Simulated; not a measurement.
Consider MnBr2 (1T sheet).

The cell holds 3 atoms: 1 Mn and 2 Br. Cell: a = 3.477 Å, b = 3.477 Å, c = 30.018 Å, α = 90.0°, β = 90.0°, γ = 120.0°. Vacuum lies along c.

```xyz
3
Lattice="2.4583 0.0000 -2.4583 -2.4583 2.4583 0.0000 17.3306 17.3306 17.3306" Properties=species:S:1:pos:R:3
Mn    5.5162    5.5162    5.5162
Br    5.4645    7.9228    5.4645
Br    5.5679    5.5679    3.1097
```

The structure was relaxed with LDA. The structure was generated from a model, not taken from a measurement. The runs that relaxed it are not among those shown. The program's search for lower electronic states was switched off, so nothing shows that the state found is the lowest. PAW set soft_2, made with PBE.

A constrained-RPA run (non-magnetic LDA; Mn t2g + anion p, bands v9 to v1, 6×6×1 mesh, medium accuracy) builds 9 functions on bands 7.5 eV wide, with 17.0 electrons in the window. The bare on-site interaction is 18.6 eV and the bare J 0.66 eV.

What U and J survive the screening?

On the Mn t2g shell, U = 2.96 eV (16 % of the bare value), U′ = 2.03 eV, J = 0.44 eV.

The parent state is non-magnetic and the interaction static (zero frequency); U depends on the window and the orbitals, so it belongs to this model alone. A window that holds the anion p bands defines a model with explicit ligands; its U belongs to that model and is not the U of DFT+U.

The run (SCF and constrained RPA, LDA, MnBr2, 3 atoms, k-mesh 9×9×1, cutoff 420 eV, screening k-mesh 6×6×1) took 4.2 min on 8 threads of Arm Neoverse V2, shared host.

[Paths, hosts, dates, memory and timing lines, banners, echoed tables and standing remarks are left out of the program output.]

[Logs are printed without paths, hosts, clocks, repeated set-up lines and the standing remarks that a program may print on its own settings, such as how far it seeks lower states.]

[Runs of the session that timed out or met a known fault of the program may be left out.]

[Hosts, paths, dates, database ids (printed as entryN), source tags and the programs' standing remarks are cut or masked in the printed files.]
